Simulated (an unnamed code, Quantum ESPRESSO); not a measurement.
# Complex bands of HfO2, fluorite type, lattice constant set to 4.795 Å, part 2 of 4

Wanted: the complex band structure of HfO2, fluorite type, lattice constant set to 4.795 Å, as for a tunnel barrier.

Quantum ESPRESSO 7.5; plane-wave DFT, LDA, JTH PAW pseudopotentials; cross-check by the unnamed code with PAW datasets.

So far. Step 2 (Self-consistent run): The run needed 12 iterations to bring the estimated error under 1e-09 Ry.

**3. Complex band structure**

Level of this step: complex band structure by pwcond; plane-wave DFT, LDA, JTH PAW pseudopotentials (Quantum ESPRESSO).

ikind = 0 solves one period of the crystal for all kz, real and complex, at each energy and k across. ewind and epsproj trim the two-dimensional plane-wave basis; nz1 sets the subslabs.

cbs.in

```
&inputcond
  outdir = './out'
  prefixl = 'scf'
  band_file = 'cbs'
  ikind = 0
  ewind = 4.0
  epsproj = 1e-05
  nz1 = 7
  energy0 = 7.44
  denergy = -0.24
/
4
  0.00000000 0.00000000 1.00000000
  0.50000000 0.00000000 1.00000000
  0.50000000 0.50000000 1.00000000
  0.25000000 0.00000000 1.00000000
40
```

Started as:

```
OMP_NUM_THREADS=1 mpirun -n 2 pwcond.x -in cbs.in > cbs.out
```

The program printed:

```text
[banner, memory and clock lines left out]
Program PWCOND v.7.5 starts

          URL

     ./out/scf.save/
     file Hf.LDA_PW-JTH.UPF: wavefunction(s)  5S 5P 6P 5D 0D renormalized
     file O.LDA_PW-JTH.UPF: wavefunction(s)  0S 2P 0P renormalized

     IMPORTANT: XC functional enforced from input :
     Exchange-correlation= PW
                           (   1   4   0   0   0   0   0)
     Any further DFT definition will be discarded
     Please, verify this is what you really want

     Reading collected, re-writing distributed wavefunctions

===== INPUT FILE containing the left lead =====

     GEOMETRY:

     lattice parameter (alat)  =       6.4073  a.u.
     the volume                =     371.9910 (a.u.)^3
     the cross section         =      41.0530 (a.u.)^2
     l of the unit cell        =       1.4142 (alat)
     number of atoms/cell      =            6
     number of atomic types    =            2

     crystal axes: (cart. coord. in units of alat)
               a(1) = (  1.0000  0.0000  0.0000 )
               a(2) = (  0.0000  1.0000  0.0000 )
               a(3) = (  0.0000  0.0000  1.4142 )

   Cartesian axes

     site n.     atom                  positions (alat units)
          1        Hf     tau(  1)=(  0.0000  0.0000  1.4142  )
          2        O      tau(  2)=(  0.5000  0.0000  0.3536  )
          3        O      tau(  3)=(  0.0000  0.5000  0.3536  )
          4        Hf     tau(  4)=(  0.5000  0.5000  0.7071  )
          5        O      tau(  5)=(  0.5000  0.0000  1.0607  )
          6        O      tau(  6)=(  0.0000  0.5000  1.0607  )

     nr1s                      =           27
     nr2s                      =           27
     nr3s                      =           40
     nr1sx                     =           27
     nr2sx                     =           27
     nr3sx                     =           40
     nr1                       =           40
     nr2                       =           40
     nr3                       =           60
     nr1x                      =           40
     nr2x                      =           40
     nr3x                      =           60

 _______________________________
  Radii of nonlocal spheres:

     type       ibeta     ang. mom.          radius (alat units)
       Hf         1         0                    0.3738
       Hf         2         0                    0.3738
       Hf         3         1                    0.3738
       Hf         4         1                    0.3738
       Hf         5         2                    0.3738
       Hf         6         2                    0.3738
       O          1         0                    0.2205
       O          2         0                    0.2205
       O          3         1                    0.2205
       O          4         1                    0.2205
----- General information -----

----- Complex band structure calculation -----

     nrx                       =           27
     nry                       =           27
     nz1                       =            7

     energy0               =         7.4E+00
     denergy               =        -2.4E-01
     nenergy               =         40
     ecut2d                =         4.5E+01
     ewind                 =         4.0E+00
     epsproj               =         1.0E-05

     number of k_|| points=    4
                       cryst. coord.
        k(    1) = (   0.0000000   0.0000000), wk =   0.2500000
        k(    2) = (   0.5000000   0.0000000), wk =   0.2500000
        k(    3) = (   0.5000000   0.5000000), wk =   0.2500000
        k(    4) = (   0.2500000   0.0000000), wk =   0.2500000
----- Information about left lead -----

     nocros                   =           18
     noins                    =           50
     norb                     =           86
     norbf                    =           86
     nrz                      =           40

      iorb      type   ibeta   ang. mom.   m       position (alat)
        1        1       1        0        1   taunew(   1)=(  0.0000  0.0000  0.0000)
        2        1       2        0        1   taunew(   2)=(  0.0000  0.0000  0.0000)
        3        1       3        1        1   taunew(   3)=(  0.0000  0.0000  0.0000)
        4        1       3        1        2   taunew(   4)=(  0.0000  0.0000  0.0000)
        5        1       3        1        3   taunew(   5)=(  0.0000  0.0000  0.0000)
        6        1       4        1        1   taunew(   6)=(  0.0000  0.0000  0.0000)
        7        1       4        1        2   taunew(   7)=(  0.0000  0.0000  0.0000)
        8        1       4        1        3   taunew(   8)=(  0.0000  0.0000  0.0000)
        9        1       5        2        1   taunew(   9)=(  0.0000  0.0000  0.0000)
       10        1       5        2        2   taunew(  10)=(  0.0000  0.0000  0.0000)
       11        1       5        2        3   taunew(  11)=(  0.0000  0.0000  0.0000)
       12        1       5        2        4   taunew(  12)=(  0.0000  0.0000  0.0000)
       13        1       5        2        5   taunew(  13)=(  0.0000  0.0000  0.0000)
       14        1       6        2        1   taunew(  14)=(  0.0000  0.0000  0.0000)
       15        1       6        2        2   taunew(  15)=(  0.0000  0.0000  0.0000)
       16        1       6        2        3   taunew(  16)=(  0.0000  0.0000  0.0000)
       17        1       6        2        4   taunew(  17)=(  0.0000  0.0000  0.0000)
       18        1       6        2        5   taunew(  18)=(  0.0000  0.0000  0.0000)
       19        2       1        0        1   taunew(  19)=(  0.5000  0.0000  0.3536)
       20        2       2        0        1   taunew(  20)=(  0.5000  0.0000  0.3536)
       21        2       3        1        1   taunew(  21)=(  0.5000  0.0000  0.3536)
       22        2       3        1        2   taunew(  22)=(  0.5000  0.0000  0.3536)
       23        2       3        1        3   taunew(  23)=(  0.5000  0.0000  0.3536)
       24        2       4        1        1   taunew(  24)=(  0.5000  0.0000  0.3536)
       25        2       4        1        2   taunew(  25)=(  0.5000  0.0000  0.3536)
       26        2       4        1        3   taunew(  26)=(  0.5000  0.0000  0.3536)
       27        2       1        0        1   taunew(  27)=(  0.0000  0.5000  0.3536)
       28        2       2        0        1   taunew(  28)=(  0.0000  0.5000  0.3536)
       29        2       3        1        1   taunew(  29)=(  0.0000  0.5000  0.3536)
       30        2       3        1        2   taunew(  30)=(  0.0000  0.5000  0.3536)
       31        2       3        1        3   taunew(  31)=(  0.0000  0.5000  0.3536)
       32        2       4        1        1   taunew(  32)=(  0.0000  0.5000  0.3536)
       33        2       4        1        2   taunew(  33)=(  0.0000  0.5000  0.3536)
       34        2       4        1        3   taunew(  34)=(  0.0000  0.5000  0.3536)
       35        1       1        0        1   taunew(  35)=(  0.5000  0.5000  0.7071)
       36        1       2        0        1   taunew(  36)=(  0.5000  0.5000  0.7071)
       37        1       3        1        1   taunew(  37)=(  0.5000  0.5000  0.7071)
       38        1       3        1        2   taunew(  38)=(  0.5000  0.5000  0.7071)
       39        1       3        1        3   taunew(  39)=(  0.5000  0.5000  0.7071)
       40        1       4        1        1   taunew(  40)=(  0.5000  0.5000  0.7071)
       41        1       4        1        2   taunew(  41)=(  0.5000  0.5000  0.7071)
       42        1       4        1        3   taunew(  42)=(  0.5000  0.5000  0.7071)
       43        1       5        2        1   taunew(  43)=(  0.5000  0.5000  0.7071)
       44        1       5        2        2   taunew(  44)=(  0.5000  0.5000  0.7071)
       45        1       5        2        3   taunew(  45)=(  0.5000  0.5000  0.7071)
       46        1       5        2        4   taunew(  46)=(  0.5000  0.5000  0.7071)
       47        1       5        2        5   taunew(  47)=(  0.5000  0.5000  0.7071)
       48        1       6        2        1   taunew(  48)=(  0.5000  0.5000  0.7071)
       49        1       6        2        2   taunew(  49)=(  0.5000  0.5000  0.7071)
       50        1       6        2        3   taunew(  50)=(  0.5000  0.5000  0.7071)
       51        1       6        2        4   taunew(  51)=(  0.5000  0.5000  0.7071)
       52        1       6        2        5   taunew(  52)=(  0.5000  0.5000  0.7071)
       53        2       1        0        1   taunew(  53)=(  0.5000  0.0000  1.0607)
       54        2       2        0        1   taunew(  54)=(  0.5000  0.0000  1.0607)
       55        2       3        1        1   taunew(  55)=(  0.5000  0.0000  1.0607)
       56        2       3        1        2   taunew(  56)=(  0.5000  0.0000  1.0607)
       57        2       3        1        3   taunew(  57)=(  0.5000  0.0000  1.0607)
       58        2       4        1        1   taunew(  58)=(  0.5000  0.0000  1.0607)
       59        2       4        1        2   taunew(  59)=(  0.5000  0.0000  1.0607)
       60        2       4        1        3   taunew(  60)=(  0.5000  0.0000  1.0607)
       61        2       1        0        1   taunew(  61)=(  0.0000  0.5000  1.0607)
       62        2       2        0        1   taunew(  62)=(  0.0000  0.5000  1.0607)
       63        2       3        1        1   taunew(  63)=(  0.0000  0.5000  1.0607)
       64        2       3        1        2   taunew(  64)=(  0.0000  0.5000  1.0607)
       65        2       3        1        3   taunew(  65)=(  0.0000  0.5000  1.0607)
       66        2       4        1        1   taunew(  66)=(  0.0000  0.5000  1.0607)
       67        2       4        1        2   taunew(  67)=(  0.0000  0.5000  1.0607)
       68        2       4        1        3   taunew(  68)=(  0.0000  0.5000  1.0607)
       69        1       1        0        1   taunew(  69)=(  0.0000  0.0000  1.4142)
       70        1       2        0        1   taunew(  70)=(  0.0000  0.0000  1.4142)
       71        1       3        1        1   taunew(  71)=(  0.0000  0.0000  1.4142)
       72        1       3        1        2   taunew(  72)=(  0.0000  0.0000  1.4142)
       73        1       3        1        3   taunew(  73)=(  0.0000  0.0000  1.4142)
       74        1       4        1        1   taunew(  74)=(  0.0000  0.0000  1.4142)
       75        1       4        1        2   taunew(  75)=(  0.0000  0.0000  1.4142)
       76        1       4        1        3   taunew(  76)=(  0.0000  0.0000  1.4142)
       77        1       5        2        1   taunew(  77)=(  0.0000  0.0000  1.4142)
       78        1       5        2        2   taunew(  78)=(  0.0000  0.0000  1.4142)
       79        1       5        2        3   taunew(  79)=(  0.0000  0.0000  1.4142)
       80        1       5        2        4   taunew(  80)=(  0.0000  0.0000  1.4142)
       81        1       5        2        5   taunew(  81)=(  0.0000  0.0000  1.4142)
       82        1       6        2        1   taunew(  82)=(  0.0000  0.0000  1.4142)
       83        1       6        2        2   taunew(  83)=(  0.0000  0.0000  1.4142)
       84        1       6        2        3   taunew(  84)=(  0.0000  0.0000  1.4142)
       85        1       6        2        4   taunew(  85)=(  0.0000  0.0000  1.4142)
       86        1       6        2        5   taunew(  86)=(  0.0000  0.0000  1.4142)
 ngper, shell number =          145          23
 ngper, n2d =          145         125
---  E-Ef =    7.4400000  k =    0.0000000   0.0000000
---  ie =          1  ik =          1
 Nchannels of the left tip =            1
 Right moving states:
   k1(2pi/a)   k2(2pi/a)   E-Ef (eV)
   0.1799333  -0.0000000   7.4400000
 Left moving states:
   k1(2pi/a)   k2(2pi/a)   E-Ef (eV)
  -0.1799333  -0.0000000   7.4400000

---  E-Ef =    7.2000000  k =    0.0000000   0.0000000
---  ie =          2  ik =          1
 Nchannels of the left tip =            1
 Right moving states:
   k1(2pi/a)   k2(2pi/a)   E-Ef (eV)
   0.1179293  -0.0000000   7.2000000
 Left moving states:
   k1(2pi/a)   k2(2pi/a)   E-Ef (eV)
  -0.1179293  -0.0000000   7.2000000
[... further energies and points left out ...]
---  E-Ef =   -1.6800000  k =    0.2500000   0.0000000
---  ie =         39  ik =          4
 Nchannels of the left tip =            5
 Right moving states:
   k1(2pi/a)   k2(2pi/a)   E-Ef (eV)
  -0.2451094   0.0000000  -1.6800000
   0.2612647  -0.0000000  -1.6800000
  -0.2864579   0.0000000  -1.6800000
   0.3295813   0.0000000  -1.6800000
   0.4520289   0.0000000  -1.6800000
 Left moving states:
   k1(2pi/a)   k2(2pi/a)   E-Ef (eV)
   0.2451094   0.0000000  -1.6800000
  -0.2612647  -0.0000000  -1.6800000
   0.2864579  -0.0000000  -1.6800000
  -0.3295813   0.0000000  -1.6800000
  -0.4520289  -0.0000000  -1.6800000

---  E-Ef =   -1.9200000  k =    0.2500000   0.0000000
---  ie =         40  ik =          4
 Nchannels of the left tip =            3
 Right moving states:
   k1(2pi/a)   k2(2pi/a)   E-Ef (eV)
   0.0882471  -0.0000000  -1.9200000
   0.2566176   0.0000000  -1.9200000
  -0.3198012   0.0000000  -1.9200000
 Left moving states:
   k1(2pi/a)   k2(2pi/a)   E-Ef (eV)
  -0.0882471  -0.0000000  -1.9200000
  -0.2566176   0.0000000  -1.9200000
   0.3198011  -0.0000000  -1.9200000

Note: The following floating-point exceptions are signalling: IEEE_UNDERFLOW_FLAG IEEE_DENORMAL
Note: The following floating-point exceptions are signalling: IEEE_UNDERFLOW_FLAG IEEE_DENORMAL
```

Numbers from this step:

| Quantity | Value |
| --- | --- |
| peak of the smallest κ at the zone centre | 0.267 Å⁻¹ |
| energy of the peak at the zone centre | 1.92 eV |
| peak of the smallest κ at (1/2, 0) | 0.483 Å⁻¹ |
| peak of the smallest κ at (1/2, 1/2) | 0.486 Å⁻¹ |
| peak of the smallest κ at (1/4, 0) | 0.327 Å⁻¹ |

K across = (0, 0) in the cell's reciprocal vectors; values within 0.0025 1/Å of each other count once, columns are sorted by size at each energy, a dash where no further value was kept. Table of Im kz of the slowest decaying states by energy, zero at the highest filled level of the SCF mesh:

| energy (eV) | decay 1 (Å⁻¹) | decay 2 (Å⁻¹) | decay 3 (Å⁻¹) |
| --- | --- | --- | --- |
| -1.92 | 0.072 | 0.771 | 0.943 |
| -1.68 | 0.72 | 0.929 | 1.19 |
| -1.44 | 0.658 | 0.915 | 1.18 |
| -1.20 | 0.578 | 0.9 | 1.16 |
| -0.96 | 0.457 | 0.884 | 1.14 |
| -0.72 | 0.121 | 0.868 | 1.12 |
| -0.48 | 0.108 | 0.286 | 0.851 |
| -0.24 | 0.15 | 0.406 | 0.834 |
| 0.00 | 0.018 | 0.18 | 0.476 |
| 0.24 | 0.131 | 0.202 | 0.526 |
| 0.72 | 0.217 | 0.235 | 0.595 |
| 0.96 | 0.246 | 0.621 | 0.733 |
| 1.20 | 0.255 | 0.271 | 0.642 |
| 1.44 | 0.261 | 0.291 | 0.661 |
| 1.68 | 0.265 | 0.308 | 0.658 |
| 1.92 | 0.267 | 0.324 | 0.63 |
| 2.16 | 0.266 | 0.337 | 0.599 |
| 2.40 | 0.263 | 0.348 | 0.565 |
| 2.64 | 0.257 | 0.357 | 0.528 |
| 2.88 | 0.247 | 0.365 | 0.486 |
| 3.12 | 0.232 | 0.371 | 0.438 |
| 3.36 | 0.211 | 0.377 | 0.381 |
| 3.60 | 0.179 | 0.309 | 0.381 |
| 3.84 | 0.126 | 0.205 | 0.272 |
| 4.08 | 0.385 | 0.597 | 0.741 |
| 4.32 | 0.385 | 0.562 | 0.741 |
| 4.56 | 0.384 | 0.526 | 0.74 |
| 4.80 | 0.382 | 0.491 | 0.738 |
| 5.28 | 0.179 | 0.373 | 0.423 |
| 5.52 | 0.247 | 0.367 | 0.39 |
| 5.76 | 0.292 | 0.356 | 0.36 |
| 6.00 | 0.321 | 0.35 | 0.713 |
| 6.24 | 0.056 | 0.282 | 0.339 |
| 6.48 | 0.235 | 0.326 | 0.363 |
| 6.72 | 0.176 | 0.31 | 0.318 |
| 6.96 | 0.069 | 0.291 | 0.377 |
| 7.20 | 0.269 | 0.39 | 0.423 |
| 7.44 | 0.242 | 0.393 | 0.46 |

K across = (0, 0) in the cell's reciprocal vectors. Re kz of states that move upwards against energy, zero at the highest filled level of the SCF mesh:

| energy (eV) | channel 1 (Å⁻¹) | channel 2 (Å⁻¹) | channel 3 (Å⁻¹) | channel 4 (Å⁻¹) |
| --- | --- | --- | --- | --- |
| -1.92 | -0.423 | -0.280 | - | - |
| -1.44 | -0.354 | -0.208 | 0.261 | 0.261 |
| -0.96 | -0.280 | -0.116 | 0.471 | 0.471 |
| -0.48 | -0.191 | - | - | - |
| 0.00 | - | - | - | - |
| 0.48 | - | - | - | - |
| 0.96 | - | - | - | - |
| 1.44 | - | - | - | - |
| 1.92 | - | - | - | - |
| 2.40 | - | - | - | - |
| 2.88 | - | - | - | - |
| 3.12 | - | - | - | - |
| 3.60 | - | - | - | - |
| 4.08 | 0.0750 | 0.129 | 0.153 | - |
| 4.56 | 0.273 | 0.399 | 0.481 | - |
| 5.04 | -0.640 | -0.629 | 0.520 | - |
| 5.52 | -0.447 | - | - | - |
| 6.00 | -0.236 | - | - | - |
| 6.48 | - | - | - | - |
| 6.96 | - | - | - | - |
| 7.44 | 0.236 | - | - | - |

K across = (1/2, 0) in the cell's reciprocal vectors; values within 0.0025 1/Å of each other count once, columns are sorted by size at each energy, a dash where no further value was kept. Im kz of the slowest decaying states against energy, zero at the highest filled level of the SCF mesh:

| energy (eV) | decay 1 (Å⁻¹) | decay 2 (Å⁻¹) | decay 3 (Å⁻¹) |
| --- | --- | --- | --- |
| -1.92 | 0.128 | 0.331 | 1.16 |
| -1.68 | 0.224 | 0.396 | 1.15 |
| -1.44 | 0.283 | 0.446 | 1.13 |
| -1.20 | 0.326 | 0.486 | 1.12 |
| -0.96 | 0.36 | 0.52 | 1.10 |
| -0.72 | 0.028 | 0.387 | 0.548 |
| -0.48 | 0.195 | 0.41 | 0.571 |
| -0.24 | 0.267 | 0.428 | 0.59 |
| 0.00 | 0.318 | 0.443 | 0.606 |
| 0.24 | 0.359 | 0.456 | 0.619 |
| 0.72 | 0.42 | 0.473 | 0.637 |
| 0.96 | 0.444 | 0.478 | 0.642 |
| 1.20 | 0.464 | 0.482 | 0.644 |
| 1.44 | 0.482 | 0.645 | 0.959 |
| 1.68 | 0.483 | 0.496 | 0.643 |
| 1.92 | 0.48 | 0.509 | 0.639 |
| 2.16 | 0.476 | 0.518 | 0.634 |
| 2.40 | 0.47 | 0.524 | 0.628 |
| 2.64 | 0.462 | 0.526 | 0.622 |
| 2.88 | 0.451 | 0.522 | 0.617 |
| 3.12 | 0.438 | 0.511 | 0.614 |
| 3.36 | 0.422 | 0.492 | 0.614 |
| 3.60 | 0.402 | 0.463 | 0.616 |
| 3.84 | 0.378 | 0.424 | 0.618 |
| 4.08 | 0.349 | 0.37 | 0.621 |
| 4.32 | 0.289 | 0.311 | 0.625 |
| 4.56 | 0.113 | 0.261 | 0.628 |
| 4.80 | 0.187 | 0.631 | 0.65 |
| 5.28 | 0.383 | 0.502 | - |
| 5.52 | 0.471 | 0.641 | 1.51 |
| 5.76 | 0.483 | 0.644 | 1.49 |
| 6.00 | 0.076 | 0.484 | 0.648 |
| 6.24 | 0.215 | 0.479 | 0.652 |
| 6.48 | 0.285 | 0.468 | 0.658 |
| 6.72 | 0.334 | 0.451 | 0.663 |
| 6.96 | 0.372 | 0.428 | 0.67 |
| 7.20 | 0.399 | 0.403 | 0.678 |
| 7.44 | 0.362 | 0.429 | 0.687 |

K across = (1/2, 1/2) in the cell's reciprocal vectors; values within 0.0025 1/Å of each other count once, columns are sorted by size at each energy, a dash where no further value was kept. Table of Im kz of the slowest decaying states by energy, zero at the highest filled level of the SCF mesh:

| energy (eV) | decay 1 (Å⁻¹) | decay 2 (Å⁻¹) | decay 3 (Å⁻¹) |
| --- | --- | --- | --- |
| -1.92 | 0.222 | 0.412 | - |
| -1.44 | 0.342 | 0.363 | 0.442 |
| -0.96 | 0.424 | 0.463 | 0.473 |
| -0.48 | 0.306 | 0.477 | 0.56 |
| -0.24 | 0.481 | 0.595 | 1.37 |
| 0.00 | 0.032 | 0.484 | 0.625 |
| 0.24 | 0.373 | 0.486 | 0.652 |
| 0.72 | 0.484 | 0.568 | 0.698 |
| 1.20 | 0.476 | 0.67 | 0.735 |
| 1.68 | 0.46 | 0.736 | 0.766 |
| 2.16 | 0.435 | 0.783 | 0.793 |
| 2.64 | 0.398 | 0.815 | 1.08 |
| 2.88 | 0.373 | 0.825 | 0.828 |
| 3.36 | 0.301 | 0.842 | 0.847 |
| 3.84 | 0.166 | 0.857 | - |
| 4.32 | 0.864 | 0.869 | 1.16 |
| 4.80 | 0.799 | 0.864 | 0.879 |
| 5.28 | 0.719 | 0.858 | 0.886 |
| 5.76 | 0.034 | 0.615 | 0.848 |
| 6.00 | 0.536 | 0.84 | 0.893 |
| 6.48 | 0.401 | 0.822 | 0.895 |
| 6.96 | 0.496 | 0.796 | 0.837 |
| 7.44 | 0.543 | 0.742 | 0.763 |

K across = (1/4, 0) in the cell's reciprocal vectors; values within 0.0025 1/Å of each other count once, columns are sorted by size at each energy, a dash where no further value was kept. Im kz of the slowest decaying states against energy, zero at the highest filled level of the SCF mesh:

| energy (eV) | decay 1 (Å⁻¹) | decay 2 (Å⁻¹) | decay 3 (Å⁻¹) |
| --- | --- | --- | --- |
| -1.92 | 0.081 | 0.605 | 1.49 |
| -1.68 | 0.546 | 1.47 | 1.83 |
| -1.20 | 0.216 | 0.503 | 0.567 |
| -0.96 | 0.299 | 0.557 | 0.632 |
| -0.72 | 0.354 | 0.595 | 0.671 |
| -0.24 | 0.126 | 0.155 | 0.427 |
| 0.00 | 0.189 | 0.195 | 0.453 |
| 0.24 | 0.225 | 0.232 | 0.474 |
| 0.72 | 0.269 | 0.293 | 0.505 |
| 0.96 | 0.285 | 0.316 | 0.517 |
| 1.20 | 0.298 | 0.335 | 0.525 |
| 1.68 | 0.316 | 0.364 | 0.536 |
| 1.92 | 0.322 | 0.375 | 0.538 |
| 2.16 | 0.326 | 0.384 | 0.538 |
| 2.64 | 0.326 | 0.395 | 0.533 |
| 2.88 | 0.322 | 0.397 | 0.527 |
| 3.36 | 0.304 | 0.393 | 0.507 |
| 3.60 | 0.288 | 0.385 | 0.492 |
| 3.84 | 0.265 | 0.371 | 0.474 |
| 4.32 | 0.178 | 0.301 | 0.417 |
| 4.56 | 0.049 | 0.2 | 0.37 |
| 4.80 | 0.292 | 0.62 | 0.627 |
| 5.28 | 0.407 | 0.556 | 0.657 |
| 5.52 | 0.195 | 0.529 | 0.63 |
| 5.76 | 0.259 | 0.505 | 0.599 |
| 6.24 | 0.123 | 0.309 | 0.464 |
| 6.48 | 0.222 | 0.315 | 0.445 |
| 6.72 | 0.279 | 0.312 | 0.425 |
| 7.20 | 0.278 | 0.348 | 0.378 |
| 7.44 | 0.242 | 0.35 | 0.371 |

(Part 2 of 4 ends here.)

[Logs are printed without paths, hosts, clocks, repeated set-up lines and the standing remarks that a program may print on its own settings, such as how far it seeks lower states.]

[Hosts, paths, dates, database ids (printed as entryN), source tags and the programs' standing remarks are cut or masked in the printed files.]

[Maps of the electrostatic potential energy from the unnamed code leave out the sawtooth potential of an applied field or a dipole correction, so their vacuum need not be flat; planar profiles and work functions include it.]
